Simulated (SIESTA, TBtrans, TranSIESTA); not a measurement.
# 4 layers of NaF(001) between Nb(100) leads: electron transport, part 2 of 4

Wanted: T(E) and the current-voltage curve of 4 layers of NaF(001) between Nb(100) leads. The current runs along the third cell vector; the first and last atoms are layers of the leads.

SIESTA 5.4.2, TranSIESTA 5.4.2 and TBtrans 5.4.2; PBEsol, numerical atomic orbitals (SZP), PseudoDojo norm-conserving files converted to PSML; Green functions with half-infinite leads (the session's first sound run).

So far. Step 2 (The electrode): SIESTA lists orbital radii in bohr. The longest on the lead's atoms, 7.91 bohr, is 4.18 Å, so two such orbitals overlap up to 8.37 Å; the nearest atoms of layers two apart are 8.63 Å apart. The projectors of the pseudopotentials let the Hamiltonian reach a little farther than the overlap. Step 3 (The junction at zero bias): The open region is not held to a fixed charge; it ends 0.012 electron under neutrality, which is small.

## 4. Transmission at zero bias

This step: PBEsol, numerical atomic orbitals (SZP), PseudoDojo norm-conserving files converted to PSML; open system by non-equilibrium Green functions (TBtrans 5.4.2).

With the Hamiltonian fixed, the transmission follows on an energy grid along the real axis; no further self-consistency is needed.

Input file TBT.fdf:

```
TS.Voltage 0 eV
%block TBT.k
  16 0 0 0.0
  0 16 0 0.0
  0 0 1 0.0
%endblock TBT.k
%block TBT.Contour.line
  from -1.02 eV to 1.02 eV
  delta 0.04 eV
  method mid-rule
%endblock TBT.Contour.line
TBT.T.Bulk true
TBT.DOS.Gf true
TBT.T.Eig 0
TBT.Elecs.Eta 0.0001 eV
%include DEV.fdf
```

Run with:

```sh
$ OMP_NUM_THREADS=1 mpirun -n 4 tbtrans TBT.fdf > main.tbt0.out
```

The program printed:

```text
[set-up: chosen lines alone; mixer, timer, moment and ruler lines and repeats of a warning are left out throughout]
                           *  WELCOME TO TBtrans  *
reinit: Reading from file TBT.fdf
reinit: System Label: DEV
tbt: Number of transport k-points = 130
tbt: Electronic temperature (reference)             =  300.0000 K
tbt: No applied bias
tbt:           >> Electrodes <<
tbt: >> Left
tbt:   Chemical shift                               =    0.000000 eV
tbt:   Electronic temperature                       =  300.000000 K
tbt:   Electrode self-energy imaginary Eta          =  0.1000E-03 eV
tbt: >> Right
tbt:   Chemical shift                               =    0.000000 eV
tbt:   Electronic temperature                       =  300.000000 K
tbt:   Electrode self-energy imaginary Eta          =  0.1000E-03 eV
ts:              >> TBtrans contour <<
 Left principal cell is perfect!
 Right principal cell is perfect!
Region (12): [A]-device
  [ 5 -- 16 ]
  [ 1 -- 4 ]
  [ 17 -- 20 ]
  [ 12 -- 16 ]
Region (3): [TRI] device region
tbt: [memory] sum of electrode and sparse: 4.795 MB
tbt: Estimated file size of DEV.TBT.nc: 5.750 MB
[...]
Currents (ensure entire Fermi function window):
Left -> Right, V [V] / I [A]:  0.00000     V /  0.00000     A
Left -> Right, V [V] / P [W]:  0.00000     V /  0.00000     W
```

Wall time 29 s (4 MPI ranks of Arm Neoverse V2, shared host); peak memory 0.18 GiB.

Numbers from this step:

| Property | Result |
| --- | --- |
| transmission at the Fermi level | 0.003279 |
| open channels of the lead | 2.744 |
| conductance | 0.003846 G₀ |
| conductance per area | 2.70e12 S/m² |
| thermopower | -91.82 μV/K |

One spin. Transmission against energy, zero at the Fermi level:

| energy (eV) | transmission |
| --- | --- |
| -1.000 | 6.9e-5 |
| -0.920 | 2.5e-4 |
| -0.800 | 1.2e-4 |
| -0.720 | 4.7e-4 |
| -0.600 | 4.2e-4 |
| -0.520 | 9.2e-5 |
| -0.480 | 0.0305 |
| -0.440 | 9.9e-5 |
| -0.320 | 2.7e-4 |
| -0.240 | 3.3e-4 |
| -0.160 | 0.00229 |
| -0.040 | 0.00207 |
| 0.000 | 0.00328 |
| 0.040 | 0.00466 |
| 0.160 | 0.0276 |
| 0.240 | 0.0158 |
| 0.320 | 0.0129 |
| 0.440 | 0.0399 |
| 0.520 | 0.0433 |
| 0.600 | 0.0417 |
| 0.720 | 0.0431 |
| 0.800 | 0.0432 |
| 0.920 | 0.0628 |
| 1.000 | 0.0891 |

At the mean Fermi level; k in fractions of b1, b2. Transmission by k, the first 40 of 130 rows:

| k1 | k2 | weight | t |
| --- | --- | --- | --- |
| -0.4375 | 0 | 0.007812 | 4.38e-4 |
| -0.375 | 0 | 0.007812 | 2.22e-5 |
| -0.3125 | 0 | 0.007812 | 2.23e-4 |
| -0.25 | 0 | 0.007812 | 0.001171 |
| -0.1875 | 0 | 0.007812 | 0.03778 |
| -0.125 | 0 | 0.007812 | 0.007552 |
| -0.0625 | 0 | 0.007812 | 1.73e-4 |
| 0 | 0 | 0.003906 | 3.44e-10 |
| 0.5 | 0 | 0.003906 | 3.52e-4 |
| -0.4375 | 0.0625 | 0.007812 | 0.001327 |
| -0.375 | 0.0625 | 0.007812 | 1.58e-4 |
| -0.3125 | 0.0625 | 0.007812 | 2.96e-4 |
| -0.25 | 0.0625 | 0.007812 | 1.18e-4 |
| -0.1875 | 0.0625 | 0.007812 | 0.001203 |
| -0.125 | 0.0625 | 0.007812 | 0.05714 |
| -0.0625 | 0.0625 | 0.007812 | 0.03461 |
| 0 | 0.0625 | 0.007812 | 1.73e-4 |
| 0.0625 | 0.0625 | 0.007812 | 0.03461 |
| 0.125 | 0.0625 | 0.007812 | 0.05714 |
| 0.1875 | 0.0625 | 0.007812 | 0.001203 |
| 0.25 | 0.0625 | 0.007812 | 1.18e-4 |
| 0.3125 | 0.0625 | 0.007812 | 2.96e-4 |
| 0.375 | 0.0625 | 0.007812 | 1.58e-4 |
| 0.4375 | 0.0625 | 0.007812 | 0.001327 |
| 0.5 | 0.0625 | 0.007812 | 8.37e-4 |
| -0.4375 | 0.125 | 0.007812 | 2.50e-4 |
| -0.375 | 0.125 | 0.007812 | 9.62e-5 |
| -0.3125 | 0.125 | 0.007812 | 1.06e-4 |
| -0.25 | 0.125 | 0.007812 | 1.71e-5 |
| -0.1875 | 0.125 | 0.007812 | 7.18e-6 |
| -0.125 | 0.125 | 0.007812 | 0.004768 |
| -0.0625 | 0.125 | 0.007812 | 0.05714 |
| 0 | 0.125 | 0.007812 | 0.007552 |
| 0.0625 | 0.125 | 0.007812 | 0.05714 |
| 0.125 | 0.125 | 0.007812 | 0.004768 |
| 0.1875 | 0.125 | 0.007812 | 7.18e-6 |
| 0.25 | 0.125 | 0.007812 | 1.71e-5 |
| 0.3125 | 0.125 | 0.007812 | 1.06e-4 |
| 0.375 | 0.125 | 0.007812 | 9.62e-5 |
| 0.4375 | 0.125 | 0.007812 | 2.50e-4 |

Mulliken DOS an atom, one spin over height of the atomic layer and energy from the Fermi level.

Values in states/eV, 22 rows by 8 columns, each cell a mean:
```
0.15 0.40 0.02 0.03 0.03 0.02 0.40 0.15
0.14 0.40 0.02 0.02 0.02 0.02 0.40 0.14
0.15 0.46 0.02 0.01 0.01 0.02 0.46 0.15
0.16 0.50 0.02 0.01 0.01 0.02 0.50 0.16
0.19 0.59 0.02 0.01 0.01 0.02 0.59 0.19
0.24 0.89 0.02 0.01 0.01 0.02 0.89 0.24
0.39 1.12 0.03 0.02 0.02 0.03 1.12 0.39
0.42 1.06 0.02 0.01 0.01 0.02 1.06 0.42
0.48 1.32 0.02 0.01 0.01 0.02 1.32 0.48
0.60 2.29 0.04 0.01 0.01 0.04 2.29 0.60
0.50 1.33 0.03 0.01 0.01 0.03 1.33 0.50
0.48 0.84 0.02 0.00 0.00 0.02 0.84 0.48
0.55 0.78 0.02 0.00 0.00 0.02 0.78 0.55
0.57 0.76 0.02 0.00 0.00 0.02 0.76 0.57
0.55 0.74 0.02 0.00 0.00 0.02 0.74 0.55
0.57 0.85 0.02 0.00 0.00 0.02 0.85 0.57
0.57 0.95 0.03 0.00 0.00 0.03 0.95 0.57
0.49 0.73 0.02 0.00 0.00 0.02 0.73 0.49
0.46 0.66 0.02 0.00 0.00 0.02 0.66 0.46
0.46 0.62 0.02 0.00 0.00 0.02 0.62 0.46
0.50 0.64 0.02 0.00 0.00 0.02 0.64 0.50
0.47 0.61 0.02 0.00 0.00 0.02 0.61 0.47
```
Columns: height of the atomic layer (Å) from 7.47 to 22.7 (not evenly spaced); rows upwards: energy from the Fermi level (eV) from -1 to 1.

One spin. The open channels of the lead by energy, zero at the Fermi level:

| energy (eV) | open channels of the lead |
| --- | --- |
| -1.000 | 1.92 |
| -0.920 | 1.89 |
| -0.800 | 1.94 |
| -0.720 | 1.89 |
| -0.600 | 1.95 |
| -0.520 | 2.29 |
| -0.440 | 2.48 |
| -0.320 | 2.92 |
| -0.240 | 3.23 |
| -0.160 | 3.24 |
| -0.040 | 3.01 |
| 0.000 | 2.74 |
| 0.040 | 2.67 |
| 0.160 | 2.26 |
| 0.240 | 2.07 |
| 0.320 | 1.85 |
| 0.440 | 1.69 |
| 0.520 | 1.63 |
| 0.600 | 1.44 |
| 0.720 | 1.37 |
| 0.800 | 1.37 |
| 0.920 | 1.43 |
| 1.000 | 1.32 |

One spin; device region. Table of density of states, device by energy, zero at the Fermi level; read off at these points:

| energy (eV) | density of states, device (states/eV) |
| --- | --- |
| -1.000 | 2.35 |
| -0.920 | 2.37 |
| -0.800 | 2.25 |
| -0.720 | 2.18 |
| -0.600 | 2.51 |
| -0.520 | 2.15 |
| -0.480 | 4.49 |
| -0.440 | 3.33 |
| -0.320 | 2.66 |
| -0.240 | 2.76 |
| -0.160 | 2.86 |
| -0.040 | 2.68 |
| 0.000 | 2.98 |
| 0.040 | 4.32 |
| 0.160 | 6.44 |
| 0.240 | 3.43 |
| 0.320 | 2.77 |
| 0.360 | 3.37 |
| 0.440 | 3.61 |
| 0.520 | 2.40 |
| 0.600 | 1.60 |
| 0.720 | 1.36 |
| 0.800 | 1.36 |
| 0.920 | 1.26 |
| 1.000 | 1.19 |

The conductance is 0.00385 G0. That is a thermal mean; T at the Fermi level itself gives 0.00328 G0. The thermopower is negative, since T(E) rises through the Fermi level. By hand: With G0 = 2e²/h = 77.48 µS, G = 0.00385 × 77.48 µS = 0.298 µS, a resistance of 3.36 MΩ a cell. Mott's formula S = −(π²k²T/3e) d ln T/dE has the factor 7.33 µV/K × eV at 300 K; T(−0.05 eV) = 0.001967 and T(+0.05 eV) = 0.005395 give a slope of 10.1 per eV and S ≈ -73.9 µV/K, against -91.8 from the full integral. Per area that is a resistance of 0.370 Ω µm². The largest transmission lies at k = (-0.12, 0.06), 0.057.

(Part 2 of 4 ends here.)

[Logs are printed without paths, hosts, clocks, repeated set-up lines and the standing remarks that a program may print on its own settings, such as how far it seeks lower states.]

[Hosts, paths, dates, database ids (printed as entryN), source tags and the programs' standing remarks are cut or masked in the printed files.]

[The hand estimate by Mott's formula is printed only where it lies within 25 % of the full integral.]
